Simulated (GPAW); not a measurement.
Computed results, one entry a study. Some values are withheld and marked by numbers in brackets.

## Screening of a field by TiSi2N4 monolayer

The cell holds 7 atoms: 4 N, 2 Si and 1 Ti. Cell: a = 2.909 Å, b = 2.909 Å, c = 20.959 Å, α = 90.0°, β = 90.0°, γ = 120.0°. Vacuum lies along c.

```xyz
7
Lattice="2.9093 0.0000 0.0000 -1.4546 2.5195 0.0000 0.0000 0.0000 20.9592" Properties=species:S:1:pos:R:3
N     0.0000    0.0000    7.0000
Si    0.0000    1.6797    7.5321
N     0.0000    1.6797    9.2915
Ti    0.0000    0.0000   10.4796
N     0.0000    1.6797   11.6677
Si    0.0000    1.6797   13.4271
N     0.0000    0.0000   13.9592
```

* method: GPAW, PAW setups; slab in vacuum (and 2 further levels or steps)
* program: GPAW 26.7.0
* settings of one run: mode pw, cutoff 500 eV, PBE, k mesh (12, 12), fermi-dirac smearing, smearing width 0.05 eV, nbands 200, dipole on, probe 4.8 Å, vac 7 Å
* cost: 9 runs, 45 min in all on 1 thread of Arm Neoverse V1, shared host (the runs of this entry)
* notes: The layer’s cell and atoms come from the relaxation; spin-orbit coupling and temperature are left out.
* work function, both faces (Fermi level placed in the gap by the smearing): 6.10 eV
* ionisation energy from the upper face (highest filled level on the mesh): 6.74 eV
* electron affinity from the upper face (lowest empty Kohn-Sham level on the mesh): 5.37 eV
* dipole along the normal: 8.0e-5 e Å
* induced dipole per field: [1]
* out-of-plane polarisability per area, α/(ε0 A): 7.96 Å

Fill in the bracketed values.

[1] induced dipole per field (TiSi2N4 monolayer): 0.322 e Å per V/Å. The field induces 0.322 e Å per V/Å, a polarisable thickness α/(ε0 A) of 7.96 Å beside 6.96 Å between the outermost nuclei. A perfect conductor would give the distance between its two image planes; a dielectric of thickness t gives t(1 - 1/ε).

[Logs are printed without paths, hosts, clocks, repeated set-up lines and the standing remarks that a program may print on its own settings, such as how far it seeks lower states.]

[Hosts, paths, dates, database ids (printed as entryN), source tags and the programs' standing remarks are cut or masked in the printed files.]
